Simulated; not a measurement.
**What other settings do to the phonons of BiH3 (model cell, started as ReO3 type)**

Aim: a phonon run on BiH3 (model cell, started as ReO3 type) at the usual settings, then tests of other inputs against it.

Main program and level: unnamed code; DFT PBEsol, scalar-relativistic, plane waves, PAW.

The structure was built from a prototype and need not be the compound's stable phase.

## Step 1: Starting point

Symmetry: Pm-3m, No. 221, cubic system. Conventional cell: a = 4.163 Å, b = 4.163 Å, c = 4.163 Å, α = 90.00°, β = 90.00°, γ = 90.00°. Nearest to Bi lie 6 H at 2.08 Å. Nearest to H lie 2 Bi at 2.08 Å. Farther neighbours are not listed.

## Step 2: Zone-centre response

The cell comes from relaxations at this level that are not shown. The zone centre comes first: it holds the modes that light can see, as far as symmetry allows. No field response is asked, since the mesh shows no gap.

Contents of input.yaml:

```yaml
crystal:
  lattice:
    - [4.1628261251, 0.0, 0.0]
    - [0.0, 4.1628261251, 0.0]
    - [0.0, 0.0, 4.1628261251]
  atoms:
    - { symbol: Bi, position: [0.0, 0.0, 0.0] }
    - { symbol: H, position: [0.5, 0.0, 0.0] }
    - { symbol: H, position: [0.0, 0.5, 0.0] }
    - { symbol: H, position: [0.0, 0.0, 0.5] }
kpoints:
  mp_grid: { grid: [12, 12, 12] }
hamiltonian:
  xc: pbesol
scf:
  occupations: { method: methfessel_paxton, width: 0.2 }
output:
  eigenvalues: true
phonons:
  method: dfpt
```

On the command line:

```console
$ dft run input.yaml --threads 4 --pin off --max-ram 7168MiB --backend cpu --events-out ev --progress --plain --runs-dir out
```

Numbers of over 12 decimals in the logs are rounded to 6 here.

Output:

```text
zone centre: on kpoints.mp_grid the ground state, and the responses unless they are solved on pairs of k-points, stand on 343 of the mesh's 1728 k-points, reduced under 8 symmetry operations, with k and −k counted as one. Each operation leaves every solved displacement unchanged or reverses it
Engine: dft, aarch64-unknown-linux-gnu
Pseudopotentials: kind: paw
Pseudopotential: Bi, paw, valence charge 15, recommended cutoff 420 eV (normal), Bi.paw
Pseudopotential: H, paw, valence charge 1, recommended cutoff 420 eV (normal), H.paw
Functional definition: PBEsol
  exchange = pbesol_x
  correlation = pbesol_c
Crystal: 4 atoms, lattice volume = 72.138 Å³
Basis set: ecut = 420 eV, 1365 PW (Γ), exchange–correlation on 60×60×60 points (8 copies of the dense FFT grid, shifted against one another)
Bands: 13, of which v1, the nominal top of the filled ones, is band 9 counted from 1 (8 counted from 0)
Symmetry: 48 space group operations
k-points: 343 of 1728 (irreducible under 8 space group operations)
Non-local potential: Bi, projectors of the file, l = 0: 2, l = 1: 2, l = 2: 2, l = 3: 2
Non-local potential: H, projectors of the file, l = 0: 2, l = 1: 1
PAW form: soft (Blöchl's): semilocal exchange-correlation on the pseudo side does not see the compensation charge
PAW frozen core: Bi, regenerated for the run's functional, and the local potential with it (the file was generated under x = pbe(κ = 0.804, μ = 0.219515), c = pbe(β = 0.066725))
PAW one-centre angular grid: Bi, 590 points (default); XC on 64 Gauss nodes
PAW one-centre angular grid: H, 110 points (default); XC on 64 Gauss nodes
Initial density: superposition of atomic densities (neutral atoms: chi_scale 0, normalization atom), corrected by the library's trained network
Initial wavefunctions: pseudopotential atomic-orbital guess
Functional: x = pbesol(κ = 0.804, μ = 0.123457), c = pbesol(β = 0.046)
SCF iter   1: F=—  HF=-12287.038013 eV  |F-HF|=—  |Δ(HF+E_count)|=         —  Δρ=5.40e-3  dr2=1.62e-2  ethr=1.77e-3  ⟨swp⟩=5.3  Hψ=24379  notcnv=0
preconditioner: auto → none  [metal: Δε(μ)=0.054 eV  Ē_g=9.681 eV  σ=0.200 eV  W_gap=0.23  n_scr=18 (ndim 8)  ℏωp=12.4 eV  f_vac=0.180  D(μ)=0.37/eV (n_scr^D=0)  sad-step TF]
SCF iter   2: F=—  HF=-12287.036392 eV  |F-HF|=—  |Δ(HF+E_count)|=   1.62e-3  S|Δr|=    0.00e0  Δρ=2.63e-3  dr2=4.64e-3  ethr=9.00e-5  ⟨swp⟩=1.0  Hψ=7214  notcnv=0
SCF iter   3: F=—  HF=-12287.039627 eV  |F-HF|=—  |Δ(HF+E_count)|=   3.23e-3  S|Δr|=    0.00e0  Δρ=3.32e-4  dr2=1.21e-4  ethr=2.58e-5  ⟨swp⟩=2.0  Hψ=5840  notcnv=0
SCF iter   4: F=—  HF=-12287.040077 eV  |F-HF|=—  |Δ(HF+E_count)|=   4.50e-4  S|Δr|=    0.00e0  Δρ=1.70e-4  dr2=2.49e-5  ethr=6.71e-7  ⟨swp⟩=2.0  Hψ=7634  notcnv=0
SCF iter   5: F=—  HF=-12287.040073 eV  |F-HF|=—  |Δ(HF+E_count)|=   3.93e-6  S|Δr|=    0.00e0  Δρ=1.96e-5  dr2=3.69e-7  ethr=1.38e-7  ⟨swp⟩=2.0  Hψ=7542  notcnv=0
SCF iter   6: F=—  HF=-12287.040084 eV  |F-HF|=—  |Δ(HF+E_count)|=   1.12e-5  S|Δr|=    0.00e0  Δρ=2.36e-6  dr2=6.20e-9  ethr=2.05e-9  ⟨swp⟩=2.1  Hψ=5913  notcnv=0
SCF iter   7: F=—  HF=-12287.040084 eV  |F-HF|=—  |Δ(HF+E_count)|=   9.81e-9  S|Δr|=    0.00e0  Δρ=3.92e-7  dr2=6.33e-11  ethr=3.44e-11  ⟨swp⟩=2.2  Hψ=7629  notcnv=0
SCF iter   8: F=-12287.040084 eV  HF=-12287.040084 eV  |F-HF|=1.27e-11  |Δ(HF+E_count)|=   1.25e-9  S|Δr|=    0.00e0  Δρ=4.06e-8  dr2=1.69e-12  ethr=1.00e-12  ⟨swp⟩=8.6  Hψ=26949  notcnv=0
SCF 1 converged in 8 iterations: F = -12287.040084 eV  dr2 = 1.69e-12
  Residual-converged pass: ⟨swp⟩=1.0  Hψ=5834  notcnv=0  max |occ|·‖R‖ = 7.1e-9 eV (tolerance 1.0e-8 eV)  dr2=1.69e-12  dr2_onsite=1.72e-13  max |Δocc| = 1.4e-9
  greatest PAW one-centre occupation: 0.989 electrons in one spin orbital (limit 2), on the Bi atom at site 0 (counted from 0), in its partial waves of l = 2
DFPT response loops at Γ: preconditioner auto → none (partly filled bands, converged f_vac=0.202); β = 0.50; Broyden in place of MSR1
SCF converged after 8 iterations
Stability not checked: this state was not tested for a lower state beside it, because cold or Methfessel-Paxton smearing, or corrected tetrahedra, fill the levels in a way that the test cannot read (fill_not_monotonic; see scf.lower_state_search)
Free energy (F): -12287.040084 eV
Harris-Foulkes:  -12287.040084 eV  (|F-HF|=1.27e-11)
Internal energy: -12287.041886 eV  (E = F + TS)
E sigma→0 (E₀):  -12287.040535 eV
Entropy (-TS):   0.001802 eV (0.451 meV/atom)
Fermi energy:    3.561859 eV
--- Per-component energies (eV) ---
  E_band       = -211.635390
  E_kinetic    = 339.764250
  E_local      = -2083.217541  (includes V_loc(G=0)·N_el)
  E_nonlocal   = 567.205001
  E_hartree    = 715.166188
  E_xc         = -175.103444
  E_vxc        = -176.398888  (∫ρ·V_xc dr)
  E_paw        = -10511.110997  (= ΣΔE_a)
  E_vpaw       = -289.316916  (= ΣTr[D̂ρ^β])
  E_aug_tail   = -0.003730  (compensation charges beyond the density's cutoff)
  E_ewald      = -1139.831365
  E_core_change = 0.089752  (= ΣΔE_core)
  E_smearing   = 0.001802  (= −TS)
  E_closure    = 0.000000  (closes the sum)
  Σ components = -12287.040084   (vs F -12287.040084, Δ=0.00e0)
--- Band table (eV; the first three rows and the last of 343) ---
  k-point 0: bands = [... 5 lower, -8.9656, 1.7273, 1.7273, 3.4749, 3.4749, 3.4749, 4.8138, 10.9216]
  k-point 1: bands = [... 5 lower, -8.9312, 1.1335, 1.7374, 3.5047, 3.5047, 3.6035, 5.4294, 10.6883]
  k-point 2: bands = [... 5 lower, -8.8328, 0.0904, 1.7654, 3.5883, 3.5883, 3.7543, 6.7454, 10.1607]
  k-point 342: bands = [... 5 lower, -6.8535, -1.8865, -1.8865, -1.8865, 7.4214, 7.4214, 7.4214, 9.8784]
--- Phonons (Γ-DFPT): 3 representative perturbations + reference, on 343 of 1728 k-points (Σ response iterations 9) ---
  k mesh reduced under 8 symmetry operations, with k and −k counted as one. Each operation leaves every solved displacement unchanged or reverses it
  ASR residual: 7.387e-5 → 0.000e0 eV/Å²; symmetrization residual: 4.700e-6 eV/Å²
  ASR residual per site (eV/Å²): 7.39e-5 5.08e-6 5.08e-6 5.08e-6
  Γ frequencies (cm⁻¹): -1283.96 -1283.96 -1283.96 0.00 0.00 0.00 455.11 455.11 455.11 476.45 476.45 476.45
  non-analytic LO–TO correction: not included (Born effective charges unavailable; polar crystals: no LO–TO splitting at Γ)
```

It took 27 s on 4 threads of Arm Neoverse V2, shared host; peak memory 1.2 GiB.

This step gave:

```yaml
volume_per_atom: 18.03 Å³
gap_on_the_k_mesh: 0 eV
sum_rule_residual_before_enforcement: 7.39e-5 eV/Å²
point_group: m-3m
highest_optical_mode_at_the_zone_centre_no_lo_to_term: 476.4 cm⁻¹
lowest_optical_zone_centre_mode: -1284 cm⁻¹
```

Patterns of degenerate modes are one choice out of their space. The modes at Γ (shares of kinetic energy by element, %) (negative means imaginary):

```
mode  frequency (cm⁻¹)  symmetry  Bi %  H %
   1           -1284.0       T1u     0  100
   2           -1284.0       T1u     0  100
   3           -1284.0       T1u     0  100
   4               0.0  acoustic    99    1
   5               0.0  acoustic    99    1
   6               0.0  acoustic    99    1
   7             455.1       T2u     0  100
   8             455.1       T2u     0  100
   9             455.1       T2u     0  100
  10             476.4       T1u     1   99
  11             476.4       T1u     1   99
  12             476.4       T1u     1   99
```

Displacements in mode 2 (-1284.0 cm⁻¹), the largest set to 1:
```
Bi1  0.00  0.00  0.00
H2   1.00  0.00  0.00
H3  -0.01  0.00  0.00
H4  -0.01  0.00  0.00
```

Displacements in mode 11 (476.4 cm⁻¹), the largest set to 1:
```
Bi1 -0.01  0.00  0.00
H2   0.01 -0.11 -0.10
H3   1.00  0.00 -0.10
H4   1.00 -0.11  0.00
```

Before it was imposed, the acoustic sum rule was missed by 7.4e-5 eV/Å². Small misses are needed for a sound result but don't prove that mesh and cutoff are converged. The lowest optical mode is imaginary, 1284.0i cm⁻¹, so the energy falls along it.

## Step 3: The dispersion

Stability and thermal properties need the whole zone. Linear response on a 4×4×4 q mesh gives force constants as far as a supercell of that size would.

Changes to input.yaml since step 2:

```diff
@@ -20 +20,8 @@
   method: dfpt
+  qmesh: [4, 4, 4]
+  temperatures: { t_max: 1000, t_step: 50 }
+  qpath:
+    path:
+      - [[0.0, 0.0, 0.0], [0.0, 0.5, 0.0], [0.5, 0.5, 0.0], [0.0, 0.0, 0.0], [0.5, 0.5, 0.5], [0.0, 0.5, 0.0]]
+      - [[0.5, 0.5, 0.5], [0.5, 0.5, 0.0]]
+    npoints: 10
```

Output:

```text
[...]
Crystal: 4 atoms, lattice volume = 72.138 Å³
Basis set: ecut = 420 eV, 1365 PW (Γ), exchange–correlation on 60×60×60 points (8 copies of the dense FFT grid, shifted against one another)
Bands: 13, of which v1, the nominal top of the filled ones, is band 9 counted from 1 (8 counted from 0)
Symmetry: 48 space group operations
k-points: 84 of 1728
[...]
SCF iter   1: F=—  HF=-12287.038061 eV  |F-HF|=—  |Δ(HF+E_count)|=         —  Δρ=5.40e-3  dr2=1.62e-2  ethr=1.77e-3  ⟨swp⟩=5.4  Hψ=6080  notcnv=0
[...]
SCF iter   8: F=-12287.040084 eV  HF=-12287.040084 eV  |F-HF|=2.36e-11  |Δ(HF+E_count)|=   1.05e-9  S|Δr|=    0.00e0  Δρ=4.70e-8  dr2=2.14e-12  ethr=1.00e-12  ⟨swp⟩=8.5  Hψ=6720  notcnv=0
SCF 1 converged in 8 iterations: F = -12287.040084 eV  dr2 = 2.14e-12
[...]
iter 1 solved again at ethr=1.92e-7 eV; its pass at ethr=3.10e-3 eV (dr2=3.46e-5 eV) is discarded
SCF iter   1: F=—  HF=-12287.040082 eV  |F-HF|=—  |Δ(HF+E_count)|=         —  Δρ=3.32e-7  dr2=5.57e-11  ethr=1.92e-7  ⟨swp⟩=3.6  Hψ=9613  notcnv=0
eigensolver tolerance schedule: the retry pair's looser diagonalisation over-reported the residual by 620423.02 of it (diagonalisation noise at an unbounded share of the residual, at the tolerance the schedule requests for it); recorded, not acted on — ethr = c·dr2/N_el stays at c = 1.0e-1
[...]
SCF iter   2: F=—  HF=-12287.040084 eV  |F-HF|=—  |Δ(HF+E_count)|=   1.92e-6  S|Δr|=    0.00e0  Δρ=2.02e-7  dr2=2.25e-11  ethr=1.00e-12  ⟨swp⟩=4.0  Hψ=3123  notcnv=0
SCF iter   3: F=-12287.040084 eV  HF=-12287.040084 eV  |F-HF|=5.46e-12  |Δ(HF+E_count)|=  8.73e-11  S|Δr|=    0.00e0  Δρ=1.13e-7  dr2=6.03e-12  ethr=1.00e-12  ⟨swp⟩=4.1  Hψ=3385  notcnv=0
SCF 2 converged in 3 iterations: F = -12287.040084 eV  dr2 = 6.03e-12
phonons: the bands overlap, so this run is a metal and interpolates without the dipole-dipole term. If the crystal is really an insulator or semiconductor, its LO-TO splitting is missing
NSCF: frozen V_eff on 84 k-points
WARN: eigensolver did not converge in 18 slots of this pass, the one above among them; of largest residual over every band (k=5): 1 band(s) unlocked (lowest unlocked band 12, counted from 0; max residual 3.70e-3 eV among the unlocked bands, 3.70e-3 eV over every band); of lowest unlocked band (k=5): band 12
[...]
DFPT response loops at q = (0, 0, 0) (fractional): preconditioner auto → none (partly filled bands, converged f_vac=0.202); β = 0.50; Broyden in place of MSR1
[...]
SCF converged after 8 iterations
[...]
Free energy (F): -12287.040084 eV
[...]
Internal energy: -12287.041886 eV  (E = F + TS)
E sigma→0 (E₀):  -12287.040535 eV
Entropy (-TS):   0.001802 eV (0.451 meV/atom)
Fermi energy:    3.561859 eV
[...]
--- Band table (eV; the first three rows and the last of 84) ---
  k-point 0: bands = [... 5 lower, -8.9656, 1.7273, 1.7273, 3.4749, 3.4749, 3.4749, 4.8138, 10.9216]
  k-point 1: bands = [... 5 lower, -8.9312, 1.1335, 1.7374, 3.5047, 3.5047, 3.6035, 5.4294, 10.6883]
  k-point 2: bands = [... 5 lower, -8.8328, 0.0904, 1.7654, 3.5883, 3.5883, 3.7543, 6.7454, 10.1607]
  k-point 83: bands = [... 5 lower, -6.8535, -1.8865, -1.8865, -1.8865, 7.4214, 7.4214, 7.4214, 9.8784]
--- Phonons (Γ-DFPT): 3 representative perturbations + reference (Σ response iterations 9) ---
  ASR residual: 7.873e-5 → 0.000e0 eV/Å²; symmetrization residual: 3.376e-7 eV/Å²
  ASR residual per site (eV/Å²): 7.87e-5 1.01e-5 1.01e-5 1.01e-5
[...]
--- Phonons (arbitrary-q DFPT): 10 irreducible q on the 4×4×4 mesh ---
  q = [0.0000, 0.0000, 0.0000] (star 1, of the zone-centre solve; hermiticity 1.11e-7, symmetrization 5.78e-13): -1283.96 -1283.96 -1283.96 -0.00 -0.00 0.00 455.11 455.11 455.11 476.45 476.45 476.45
  q = [0.0000, 0.0000, 0.2500] (star 6, 7 solved perturbations in 3612 linear systems a pass and spin channel, the states on 588 of 1728 k-point pairs; hermiticity 1.27e-7, symmetrization 2.52e-13): -1310.12 -1310.12 17.91 17.91 73.28 459.35 459.35 459.35 461.87 473.61 473.61 1235.53
[...]
q = [0.0000, 0.2500, -0.5000] (star 12, 12 solved perturbations on 588 of 1728 k-point pairs; hermiticity 9.22e-8, symmetrization 8.20e-14): -1344.17 34.85 83.34 104.51 289.48 443.65 447.65 452.89 470.56 602.96 1234.78 1422.22
[...]
sum rule: each row above includes the acoustic sum rule's correction from the zone centre's row sums; it moved no ω² by more than (1.65 cm⁻¹)²
  mesh force constants: q→R imaginary residual 2.52e-48; ASR residual 7.873e-5 → 0.000e0 eV/Å²; symmetrization residual 5.329e-15 eV/Å²
  interpolated dispersion: 62 rows × 12 modes
  density of states and harmonic sums: on the 16×16×16 q-mesh, interpolated from the force constants of a 4×4×4 supercell (no non-analytic term)
  largest difference from the sums on the solved wave vectors: F 1.64e-2 eV, S 1.29e-5 and C_V 8.15e-6 eV/K
  zero-point energy: 0.346455 eV/cell   skipped modes (ω ≤ 0): 168, of them read as no rigid motion or as one in doubt: 165 (9.375e-1 modes/cell left out, lowest -1376.93 cm⁻¹)   left out of the sums: 7.82e-2 of the cell's modes: C_V's classical limit lies that fraction below 3 k_B per atom; for a crystal, a wire or a layer, F and S can be off by more, and a phonons.interpolated_qmesh denser along its periods is the remedy for the sampling
```

Wall time 11 min (4 threads); peak memory 3.6 GiB; 43 min of CPU time.

This step gave:

| Quantity | Value |
| --- | --- |
| sum-rule residual before enforcement | 7.87e-5 eV/Å² |
| lowest frequency on the path | -1377 cm⁻¹ |
| highest frequency on the path or at a solved wavevector | 1522 cm⁻¹ |
| lowest mode on the q mesh (acoustic modes at Γ apart) | -1377 cm⁻¹ |

Frequencies (cm⁻¹) solved at each irreducible wavevector; negative means imaginary. Frequencies by wavevector, by row:

```
q in reciprocal lattice units  star  mode 1  mode 2  mode 3  mode 4  mode 10  mode 11  mode 12
                        0 0 0     1   -1284   -1284   -1284       0    476.4    476.4    476.4
                     0 0 0.25     6   -1310   -1310    17.9    17.9    473.6    473.6     1236
                     0 0 -0.5     3   -1348   -1348    29.8    29.8    466.5    466.5     1415
                  0 0.25 0.25    12   -1316    25.4    72.8    80.6    559.2     1207     1277
                  0 0.25 -0.5    12   -1344    34.9    83.3   104.5      603     1235     1422
                  0 -0.5 -0.5     3   -1377    41.9   112.9   112.9    668.1     1373     1454
               0.25 0.25 0.25     8    75.7    75.7    86.3     344     1164     1283     1283
               0.25 0.25 -0.5    12      82    88.1   105.7   283.7     1184     1287     1432
               0.25 -0.5 -0.5     6    89.9   113.5   113.5   197.7     1214     1397     1462
               -0.5 -0.5 -0.5     1   120.3   120.3   120.3   195.7     1311     1464     1464
```

Symmetry leaves 10 wavevectors to solve. The lowest mode among them, the acoustic zeros apart, lies at q = (0, -0.5, -0.5) and is imaginary, 1376.9i cm⁻¹, so the energy falls along it.

## Step 4: Test: one atom moved

The change under test: one atom moved. Away from rest the second derivatives are not those of a minimum. Against the base run the input also has no q mesh and a cap on SCF iterations.

Contents of input.yaml:

```yaml
crystal:
  lattice:
    - [4.1628261251, 0.0, 0.0]
    - [0.0, 4.1628261251, 0.0]
    - [0.0, 0.0, 4.1628261251]
  atoms:
    - { symbol: Bi, position: [0.0192177135, 0.0, 0.0] }
    - { symbol: H, position: [0.5, 0.0, 0.0] }
    - { symbol: H, position: [0.0, 0.5, 0.0] }
    - { symbol: H, position: [0.0, 0.0, 0.5] }
kpoints:
  mp_grid: { grid: [12, 12, 12] }
hamiltonian:
  xc: pbesol
scf:
  occupations: { method: methfessel_paxton, width: 0.2 }
  max_iter: 100
output:
  eigenvalues: true
phonons:
  method: dfpt
```

Output:

```text
[...]
Crystal: 4 atoms, lattice volume = 72.138 Å³
Basis set: ecut = 420 eV, 1365 PW (Γ), exchange–correlation on 60×60×60 points (8 copies of the dense FFT grid, shifted against one another)
Bands: 13, of which v1, the nominal top of the filled ones, is band 9 counted from 1 (8 counted from 0)
Symmetry: 8 space group operations
k-points: 343 of 1728 (irreducible under 4 space group operations, time reversal used)
[...]
SCF iter   1: F=—  HF=-12287.049450 eV  |F-HF|=—  |Δ(HF+E_count)|=         —  Δρ=5.95e-3  dr2=2.12e-2  ethr=1.77e-3  ⟨swp⟩=5.3  Hψ=24422  notcnv=0
[...]
SCF iter  10: F=-12287.049781 eV  HF=-12287.049781 eV  |F-HF|=1.09e-11  |Δ(HF+E_count)|=  2.55e-11  S|Δr|=    0.00e0  Δρ=2.15e-8  dr2=1.87e-13  ethr=1.00e-12  ⟨swp⟩=6.3  Hψ=20216  notcnv=0
SCF 1 converged in 10 iterations: F = -12287.049781 eV  dr2 = 1.87e-13
[...]
SCF converged after 10 iterations
[...]
Free energy (F): -12287.049781 eV
[...]
Internal energy: -12287.051086 eV  (E = F + TS)
E sigma→0 (E₀):  -12287.050107 eV
Entropy (-TS):   0.001305 eV (0.326 meV/atom)
Fermi energy:    3.602303 eV
[...]
--- Band table (eV; the first three rows and the last of 343) ---
  k-point 0: bands = [... 5 lower, -8.9585, 1.6043, 1.7417, 3.4878, 3.4878, 3.5923, 4.8174, 10.8912]
  k-point 1: bands = [... 5 lower, -8.9242, 1.1261, 1.6517, 3.5074, 3.5176, 3.7113, 5.4367, 10.6642]
  k-point 2: bands = [... 5 lower, -8.8261, 0.0978, 1.6766, 3.5914, 3.6013, 3.8487, 6.7522, 10.1477]
  k-point 342: bands = [... 5 lower, -6.8522, -1.9072, -1.8638, -1.8638, 7.3940, 7.3940, 7.4297, 9.8730]
[...]
ASR residual: 1.812e-5 → 0.000e0 eV/Å²; symmetrization residual: 2.695e-6 eV/Å²
  ASR residual per site (eV/Å²): 9.87e-6 8.93e-6 1.81e-5 1.81e-5
[...]
```

Run time: 57 s. Hardware: 4 threads; peak memory 1.2 GiB; 3.6 min of CPU time.

The run finished. A setting was moved off its sound value on purpose, so it serves as a test and not as the result.

The fault put into the input: an atom off its rest position.

(Continued in part 2 of 2.)

[Logs are printed without paths, hosts, clocks, repeated set-up lines and the standing remarks that a program may print on its own settings, such as how far it seeks lower states.]

[Hosts, paths, dates, database ids (printed as entryN), source tags and the programs' standing remarks are cut or masked in the printed files.]
